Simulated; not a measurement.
# Barriers and T(E) in SiC/AlN/TiC, part 4 of 5

Wanted: barrier heights, local density of states and T(E) for SiC/AlN/TiC. The semiconductor is SiC zinc blende(111), undoped, with its far face capped by hydrogen, and the metal is TiC rock salt(111), with AlN zinc blende(111) between them (whole bilayers). After relaxation the nearest pair at the metal is C–Al at 1.96 Å, along the normal. The common net has a side of 3.104 Å, which strains the semiconductor by +0.2 %, the layer between by -0.2 % and the metal by +1.4 %, against typed lattice constants near PBE's. The first steps treat the bulk crystals alone.

PBE DFT, plane waves, PAW files (the session's first sound run).

So far, channels of the lower lead: step 5 (the contact's transmission, atomic planes in the barrier 4 …) 0.0278.

## 6. The contact's transmission, atomic planes in the barrier 6, gap between the electrodes 9.58 Å

Level of this step: PBE DFT, plane waves, PAW files; ballistic transmission by layer matching between semi-infinite leads.

System of this step: SiC/AlN/TiC. The cell holds 35 atoms: 14 C, 7 Si, 3 N, 3 Al, 7 Ti and 1 H. Cell: a = 3.104 Å, b = 3.104 Å, c = 56.492 Å, α = 90.0°, β = 90.0°, γ = 120.0°. Regions: left electrode, 14 atoms (7 C and 7 Si); barrier, 6 atoms (3 N and 3 Al); right electrode, 14 atoms (7 C and 7 Ti). Vacuum lies along c.

A thicker layer between them.

File input.yaml:

```yaml
crystal:
  lattice:
    - [3.104, 0.0, 0.0]
    - [-1.552, 2.6881428533, 0.0]
    - [0.0, 0.0, 56.4922385867]
  atoms:
    - { symbol: C, position: [0.66666667, 0.33333333, 0.1433825283] }
    - { symbol: Si, position: [0.0, 0.0, 0.15454514] }
    - { symbol: C, position: [0.0, 0.0, 0.1881229618] }
    - { symbol: Si, position: [0.33333333, 0.66666667, 0.1992855734] }
    - { symbol: C, position: [0.33333333, 0.66666667, 0.2328633952] }
    - { symbol: Si, position: [0.66666667, 0.33333333, 0.2440260069] }
    - { symbol: C, position: [0.66666667, 0.33333333, 0.2776038287] }
    - { symbol: Si, position: [0.0, 0.0, 0.2887664403] }
    - { symbol: C, position: [0.0, 0.0, 0.3223442621] }
    - { symbol: Si, position: [0.33333333, 0.66666667, 0.3335068738] }
    - { symbol: C, position: [0.33333333, 0.66666667, 0.3670846955] }
    - { symbol: Si, position: [0.66666667, 0.33333333, 0.3782473072] }
    - { symbol: C, position: [0.66666667, 0.33333333, 0.4120337496] }
    - { symbol: Si, position: [0.0, 0.0, 0.4226619738] }
    - { symbol: "N", position: [0.0, 0.0, 0.454449613] }
    - { symbol: Al, position: [0.33333333, 0.66666667, 0.4669342129] }
    - { symbol: "N", position: [0.33333333, 0.66666667, 0.4996461755] }
    - { symbol: Al, position: [0.66666667, 0.33333333, 0.5122270561] }
    - { symbol: "N", position: [0.66666667, 0.33333333, 0.5449409693] }
    - { symbol: Al, position: [0.0, 0.0, 0.5575419664] }
    - { symbol: C, position: [0.0, 0.0, 0.5922258514] }
    - { symbol: Ti, position: [0.33333333, 0.66666667, 0.6104060081] }
    - { symbol: C, position: [0.66666667, 0.33333333, 0.6343710924] }
    - { symbol: Ti, position: [0.0, 0.0, 0.6563454634] }
    - { symbol: C, position: [0.33333333, 0.66666667, 0.6783198343] }
    - { symbol: Ti, position: [0.66666667, 0.33333333, 0.7002942053] }
    - { symbol: C, position: [0.0, 0.0, 0.7222685763] }
    - { symbol: Ti, position: [0.33333333, 0.66666667, 0.7442429472] }
    - { symbol: C, position: [0.66666667, 0.33333333, 0.7662173182] }
    - { symbol: Ti, position: [0.0, 0.0, 0.7881916892] }
    - { symbol: C, position: [0.33333333, 0.66666667, 0.8101660601] }
    - { symbol: Ti, position: [0.66666667, 0.33333333, 0.8321404311] }
    - { symbol: C, position: [0.0, 0.0, 0.8541148021] }
    - { symbol: Ti, position: [0.33333333, 0.66666667, 0.876089173] }
    - { symbol: H, position: [0.66666667, 0.33333333, 0.123910827] }
kpoints:
  mp_grid: { grid: [12, 12, 1] }
scf:
  occupations: { method: fermi_dirac, width: 0.1 }
  max_iter: 150
hamiltonian:
  xc: pbe
efield:
  axis: 3
  dipole_correction: true
output:
  transmission:
    kmesh: [18, 18]
    e_range: [-2.5, 2.5]
    de: 0.05
    leads: [[5, 7], [27, 29]]
  dos: { projected: true, e_range: [-6, 5], de: 0.05 }
  write_potential: true
  write_density: true
  volumetric_format: npy
```

Started as:

```console
dft run input.yaml --threads 4 --pin off --max-ram 16384MiB --backend cpu --events-out ev --progress --plain --runs-dir out
```

Numbers of over 12 decimals in the logs are rounded to 6 here.

The log of the run:

```text
[...]
Crystal: 35 atoms, lattice volume = 471.371 Å³
Basis set: ecut = 420 eV, 9177 PW (Γ)
Bands: 132, of which v1, the nominal top of the filled ones, is band 97 counted from 1 (96 counted from 0)
Symmetry: 6 space group operations
[...]
k-points: 19 of 144 (time reversal used)
[...]
SCF iter   1: F=—  HF=-28260.527284 eV  |F-HF|=—  |Δ(HF+E_count)|=         —  Δρ=5.59e-3  dr2=1.00e1  ethr=1.77e-3  p=-0.054 e·Å  D=-2.08e-2 V/Å  ΔV_dip=1.17 eV  dr2_dipole=6.09e0  V_vac-E_F(+/−)=4.40/3.23 eV  ⟨swp⟩=9.5  Hψ=13582  notcnv=0  defer=100
[...]
SCF iter  21: F=-28260.341450 eV  HF=-28260.341450 eV  |F-HF|=3.32e-8  |Δ(HF+E_count)|=   1.48e-8  Δρ=1.80e-6  dr2=4.22e-8  ethr=5.18e-11  p=-0.082 e·Å  D=-3.13e-2 V/Å  ΔV_dip=1.77 eV  dr2_dipole=5.38e-9  V_vac-E_F(+/−)=4.50/2.76 eV  ⟨swp⟩=20.8  Hψ=14763  notcnv=0
[...]
SCF 1 converged in 21 iterations: F = -28260.341450 eV  dr2 = 4.22e-8
[...]
transmission: 184 of 1776 steps passed
transmission: 360 of 1776 steps passed
[...]
transmission: 1776 of 1776 steps passed
[...]
SCF converged after 21 iterations
Free energy (F): -28260.341450 eV
[...]
Internal energy: -28260.067622 eV  (E = F + TS)
E sigma→0 (E₀):  -28260.204536 eV
Entropy (-TS):   -0.273828 eV (-7.824 meV/atom)
Fermi energy:    8.269569 eV
Dipole field:    D = -0.031269 V/Å  (p = -0.081454 e·Å, saw-weighted, corrected)
Work function:   Φ+ = 4.4940 eV (in doubt: plateau slope 1.8e-1 eV/Å)   Φ− = 2.7578 eV
[...]
--- Band table (eV; the first three rows and the last of 19) ---
  k-point 0: bands = [... 93 lower, 8.2271, 8.7296, 8.8943, 8.8943, 9.3338, 9.3338, 9.4701, 9.4701, ... 31 higher]
  k-point 1: bands = [... 93 lower, 8.1121, 8.2895, 8.7274, 8.7529, 8.9167, 9.1088, 9.2663, 9.5282, ... 31 higher]
  k-point 2: bands = [... 93 lower, 7.7486, 7.9813, 8.2634, 8.3652, 8.6403, 9.0106, 9.3166, 9.3587, ... 31 higher]
  k-point 18: bands = [... 93 lower, 6.2827, 6.7748, 7.2755, 8.2082, 8.5923, 10.0754, 10.3686, 10.5039, ... 31 higher]
--- Transmission ---
  basis      : 73 plane waves across, 48 finite elements along
  points     : 37, standing for a mesh of 18 x 18
[...]
channels       : 2.777778e-2 a spin
[...]
slowest decay  : 0.0735 /Å at (0.4444, 0.0556)
[...]
channels       : 3.611111e-1 a spin
[...]
slowest decay  : 0.0118 /Å at (0.4444, 0.0556)
  junction   : crystal 0 to crystal 1, 16.95 to 41.95 Å
    transmission   : 0.000000e0 a spin
[...]
```

The job ended after 3 min (4 threads of Arm Neoverse V2, shared host; peak memory 2.4 GiB; 12 min of CPU time).

This step gave:

```
free energy                      : -28260.3415 eV
Fermi energy                     : 8.270 eV
potential step in the lower lead : 114.1 meV
potential step in the upper lead : 10.9 meV
```

One spin. The transmission, zone mean by energy, zero at the Fermi level:

| energy (eV) | transmission, zone mean |
| --- | --- |
| -2.50 | 0.0286 |
| -2.35 | 0.0136 |
| -2.25 | 0.00798 |
| -2.10 | 0.00279 |
| -1.95 | 0.00145 |
| -1.80 | 3.8e-4 |
| -1.70 | 1.9e-4 |
| -1.55 | 3.2e-5 |
| -1.40 | 0 |
| -1.30 | 0 |
| -1.15 | 0 |
| -1.00 | 0 |
| -0.90 | 0 |
| -0.75 | 0 |
| -0.60 | 0 |
| -0.45 | 0 |
| -0.35 | 0 |
| -0.20 | 0 |
| -0.05 | 0 |
| 0.00 | 0 |
| 0.05 | 1.1e-4 |
| 0.20 | 3.9e-4 |
| 0.35 | 3.9e-4 |
| 0.45 | 4.2e-4 |
| 0.60 | 6.0e-4 |
| 0.75 | 7.4e-4 |
| 0.90 | 9.7e-4 |
| 1.00 | 0.00135 |
| 1.15 | 0.00193 |
| 1.30 | 0.00310 |
| 1.40 | 0.00438 |
| 1.55 | 0.00796 |
| 1.70 | 0.0143 |
| 1.80 | 0.0202 |
| 1.95 | 0.0297 |
| 2.10 | 0.0375 |
| 2.25 | 0.0455 |
| 2.35 | 0.0483 |
| 2.40 | 0.0570 |
| 2.50 | 0.0478 |

One spin. The open channels, zone mean by energy, zero at the Fermi level:

| energy (eV) | lower lead | upper lead |
| --- | --- | --- |
| -2.50 | 0.972 | 1.68 |
| -2.35 | 0.75 | 2.06 |
| -2.25 | 0.657 | 2.19 |
| -2.10 | 0.509 | 2.10 |
| -1.95 | 0.435 | 1.90 |
| -1.80 | 0.287 | 1.81 |
| -1.70 | 0.157 | 1.73 |
| -1.55 | 0.0648 | 1.53 |
| -1.40 | 0 | 1.33 |
| -1.30 | 0 | 1.31 |
| -1.15 | 0 | 1.17 |
| -1.00 | 0 | 1.04 |
| -0.90 | 0 | 0.944 |
| -0.75 | 0 | 0.889 |
| -0.60 | 0 | 0.722 |
| -0.45 | 0 | 0.630 |
| -0.35 | 0 | 0.481 |
| -0.20 | 0 | 0.370 |
| -0.05 | 0.00926 | 0.343 |
| 0.00 | 0.0278 | 0.361 |
| 0.05 | 0.0278 | 0.435 |
| 0.20 | 0.0648 | 0.389 |
| 0.35 | 0.120 | 0.537 |
| 0.45 | 0.120 | 0.574 |
| 0.60 | 0.176 | 0.648 |
| 0.75 | 0.176 | 0.827 |
| 0.90 | 0.231 | 0.917 |
| 1.00 | 0.306 | 0.948 |
| 1.15 | 0.306 | 0.929 |
| 1.30 | 0.343 | 1.11 |
| 1.40 | 0.361 | 1.15 |
| 1.55 | 0.472 | 1.23 |
| 1.70 | 0.528 | 1.33 |
| 1.80 | 0.565 | 1.34 |
| 1.95 | 0.602 | 1.38 |
| 2.10 | 0.639 | 1.38 |
| 2.25 | 0.713 | 1.65 |
| 2.35 | 0.806 | 1.60 |
| 2.50 | 0.898 | 1.75 |

Projected DOS an atom over height of the atomic layer and energy from the Fermi level. Layers: H C Si C Si C Si C Si C Si C Si C Si N Al N Al N Al C Ti C Ti C Ti C Ti C Ti C Ti C Ti; projections on atoms miss part of the total, and the computed bands can run out at the top of the range; a column is the mean of 3 neighbouring layers, the last of those left over.

Ten even steps from '_' (0.00 states/eV) to '@' (2.20 states/eV), each cell a mean:
```
______________________..
......................::
..........__..##@@**%%--
............__::++--++::
________....__--##==%%++
______________::--::==++
______________..--..--**
________________::....==
________________......::
______________::______++
______________::____..**
______________::....____
______________--::......
______________==::----::
__......____::==++++++==
..::..::____::--==++++++
..::..::..::....::::..::
..::::::::--::::::::::--
..::::::::--......::::::
..::::::::--::__........
......::..::..__________
..........::..__________
```
Columns: height of the atomic layer (Å) from 7.94 to 48.9 (not evenly spaced); rows upwards: energy from the Fermi level (eV) from -6 to 5.

The semiconductor's channels close between -1.55 and -0.10 eV. In the worse lead the potential repeats within 114 meV, which the program flags as too much for a lead, so a field runs through the lead, as a polar stacking gives, or the lead is short. At one or more of this run's solves the program warned of density in the dipole ramp over its bound, where dipole, forces and levels can be off.

## 7. T(E) from the semiconductor into the metal, atomic planes in the barrier 8, gap between the electrodes 12.14 Å

System of this step: SiC/AlN/TiC. The cell holds 37 atoms: 14 C, 7 Si, 4 N, 4 Al, 7 Ti and 1 H. Its edges and angles: a = 3.104 Å, b = 3.104 Å, c = 59.051 Å, α = 90.0°, β = 90.0°, γ = 120.0°. Regions: left electrode, 14 atoms (7 C and 7 Si); barrier, 8 atoms (4 N and 4 Al); right electrode, 14 atoms (7 C and 7 Ti). Vacuum lies along c.

A thicker layer between them.

File input.yaml:

```yaml
crystal:
  lattice:
    - [3.104, 0.0, 0.0]
    - [-1.552, 2.6881428533, 0.0]
    - [0.0, 0.0, 59.0510428833]
  atoms:
    - { symbol: C, position: [0.66666667, 0.33333333, 0.1371694657] }
    - { symbol: Si, position: [0.0, 0.0, 0.1478483782] }
    - { symbol: C, position: [0.0, 0.0, 0.1799712032] }
    - { symbol: Si, position: [0.33333333, 0.66666667, 0.1906501158] }
    - { symbol: C, position: [0.33333333, 0.66666667, 0.2227729408] }
    - { symbol: Si, position: [0.66666667, 0.33333333, 0.2334518533] }
    - { symbol: C, position: [0.66666667, 0.33333333, 0.2655746784] }
    - { symbol: Si, position: [0.0, 0.0, 0.2762535909] }
    - { symbol: C, position: [0.0, 0.0, 0.3083764159] }
    - { symbol: Si, position: [0.33333333, 0.66666667, 0.3190553285] }
    - { symbol: C, position: [0.33333333, 0.66666667, 0.3511781535] }
    - { symbol: Si, position: [0.66666667, 0.33333333, 0.361857066] }
    - { symbol: C, position: [0.66666667, 0.33333333, 0.3941794717] }
    - { symbol: Si, position: [0.0, 0.0, 0.4043471529] }
    - { symbol: "N", position: [0.0, 0.0, 0.4347573676] }
    - { symbol: Al, position: [0.33333333, 0.66666667, 0.446700984] }
    - { symbol: "N", position: [0.33333333, 0.66666667, 0.4779954693] }
    - { symbol: Al, position: [0.66666667, 0.33333333, 0.4900311942] }
    - { symbol: "N", position: [0.66666667, 0.33333333, 0.5213275456] }
    - { symbol: Al, position: [0.0, 0.0, 0.5333632705] }
    - { symbol: "N", position: [0.0, 0.0, 0.5646596219] }
    - { symbol: Al, position: [0.33333333, 0.66666667, 0.5767145917] }
    - { symbol: C, position: [0.33333333, 0.66666667, 0.6098955519] }
    - { symbol: Ti, position: [0.66666667, 0.33333333, 0.6272879247] }
    - { symbol: C, position: [0.0, 0.0, 0.6502145521] }
    - { symbol: Ti, position: [0.33333333, 0.66666667, 0.671236728] }
    - { symbol: C, position: [0.66666667, 0.33333333, 0.6922589038] }
    - { symbol: Ti, position: [0.0, 0.0, 0.7132810797] }
    - { symbol: C, position: [0.33333333, 0.66666667, 0.7343032555] }
    - { symbol: Ti, position: [0.66666667, 0.33333333, 0.7553254314] }
    - { symbol: C, position: [0.0, 0.0, 0.7763476072] }
    - { symbol: Ti, position: [0.33333333, 0.66666667, 0.7973697831] }
    - { symbol: C, position: [0.66666667, 0.33333333, 0.8183919589] }
    - { symbol: Ti, position: [0.0, 0.0, 0.8394141348] }
    - { symbol: C, position: [0.33333333, 0.66666667, 0.8604363106] }
    - { symbol: Ti, position: [0.66666667, 0.33333333, 0.8814584865] }
    - { symbol: H, position: [0.66666667, 0.33333333, 0.1185415135] }
kpoints:
  mp_grid: { grid: [12, 12, 1] }
scf:
  occupations: { method: fermi_dirac, width: 0.1 }
  max_iter: 150
hamiltonian:
  xc: pbe
efield:
  axis: 3
  dipole_correction: true
output:
  transmission:
    kmesh: [18, 18]
    e_range: [-2.5, 2.5]
    de: 0.05
    leads: [[5, 7], [29, 31]]
  dos: { projected: true, e_range: [-6, 5], de: 0.05 }
  write_potential: true
  write_density: true
  volumetric_format: npy
```

The log of the run:

```text
[...]
Crystal: 37 atoms, lattice volume = 492.722 Å³
Basis set: ecut = 420 eV, 9557 PW (Γ)
Bands: 138, of which v1, the nominal top of the filled ones, is band 101 counted from 1 (100 counted from 0)
Symmetry: 6 space group operations
[...]
k-points: 19 of 144 (time reversal used)
[...]
points     : 37, standing for a mesh of 18 x 18
[...]
channels       : 2.777778e-2 a spin
[...]
slowest decay  : 0.0742 /Å at (0.4444, 0.0556)
[...]
channels       : 3.611111e-1 a spin
[...]
slowest decay  : 0.0116 /Å at (0.4444, 0.0556)
  junction   : crystal 0 to crystal 1, 16.95 to 44.51 Å
    transmission   : 0.000000e0 a spin
[...]
[key lines of the parts left out:]
SCF converged after 24 iterations
Free energy (F): -29184.486941 eV
Fermi energy:    8.312983 eV
Dipole field:    D = -0.029924 V/Å  (p = -0.081480 e·Å, saw-weighted, corrected)
Work function:   Φ+ = 4.4945 eV (in doubt: plateau slope 1.9e-1 eV/Å)   Φ− = 2.7562 eV
```

Wall time 3.3 min (4 threads); peak memory 2.6 GiB; 13 min of CPU time.

The semiconductor's channels close between -1.55 and -0.10 eV. In the worse lead the potential repeats within 114 meV, which the program flags as too much for a lead, so a field runs through the lead, as a polar stacking gives, or the lead is short. At one or more of this run's solves the program warned of density in the dipole ramp over its bound, where dipole, forces and levels can be off.

## 8. The series together

Times are for 4 threads of Arm Neoverse V2, shared host. The series side by side:

| no. | gap between the electrodes (Å) | potential step in the lower lead (meV) | time | memory (GiB) |
| --- | --- | --- | --- | --- |
| 1 | 7.02 | 108.7 | 3.2 min | 2.2 |
| 2 | 9.58 | 114.1 | 3 min | 2.4 |
| 3 | 12.14 | 113.5 | 3.3 min | 2.6 |

The runs together. Table of transmission, zone mean by energy, zero at the Fermi level:

| energy (eV) | 7.02 | 9.58 | 12.14 |
| --- | --- | --- | --- |
| -2.50 | 0.0549 | 0.0286 | 0.00475 |
| -2.35 | 0.0295 | 0.0136 | 0.00300 |
| -2.25 | 0.0179 | 0.00798 | 0.00324 |
| -2.10 | 0.00862 | 0.00279 | 0.00111 |
| -1.95 | 0.00404 | 0.00145 | 3.4e-4 |
| -1.80 | 0.00191 | 3.8e-4 | 2.5e-4 |
| -1.70 | 9.7e-4 | 1.9e-4 | 4.8e-5 |
| -1.55 | 1.6e-4 | 3.2e-5 | 9.0e-6 |
| -1.40 | 0 | 0 | 0 |
| -1.30 | 0 | 0 | 0 |
| -1.15 | 0 | 0 | 0 |
| -1.00 | 0 | 0 | 0 |
| -0.90 | 0 | 0 | 0 |
| -0.75 | 0 | 0 | 0 |
| -0.60 | 0 | 0 | 0 |
| -0.45 | 0 | 0 | 0 |
| -0.35 | 0 | 0 | 0 |
| -0.20 | 0 | 0 | 0 |
| -0.05 | 0 | 0 | 0 |
| 0.00 | 0 | 0 | 0 |
| 0.05 | 4.7e-4 | 1.1e-4 | 2.7e-5 |
| 0.20 | 9.6e-4 | 3.9e-4 | 9.3e-5 |
| 0.35 | 0.00151 | 3.9e-4 | 1.1e-4 |
| 0.45 | 0.00135 | 4.2e-4 | 1.3e-4 |
| 0.60 | 0.00181 | 6.0e-4 | 1.9e-4 |
| 0.75 | 0.00162 | 7.4e-4 | 2.7e-4 |
| 0.90 | 0.00231 | 9.7e-4 | 4.4e-4 |
| 1.00 | 0.00352 | 0.00135 | 6.6e-4 |
| 1.15 | 0.00387 | 0.00193 | 0.00123 |
| 1.30 | 0.00515 | 0.00310 | 0.00247 |
| 1.40 | 0.00624 | 0.00438 | 0.00381 |
| 1.55 | 0.0101 | 0.00796 | 0.00648 |
| 1.70 | 0.0152 | 0.0143 | 0.00955 |
| 1.80 | 0.0197 | 0.0202 | 0.0117 |
| 1.95 | 0.0292 | 0.0297 | 0.0151 |
| 2.10 | 0.0389 | 0.0375 | 0.0188 |
| 2.25 | 0.0531 | 0.0455 | 0.0237 |
| 2.35 | 0.0652 | 0.0483 | 0.0253 |
| 2.50 | 0.0802 | 0.0478 | 0.0280 |

(Part 4 of 5 ends here.)

[Logs are printed without paths, hosts, clocks, repeated set-up lines and the standing remarks that a program may print on its own settings, such as how far it seeks lower states.]

[Hosts, paths, dates, database ids (printed as entryN), source tags and the programs' standing remarks are cut or masked in the printed files.]
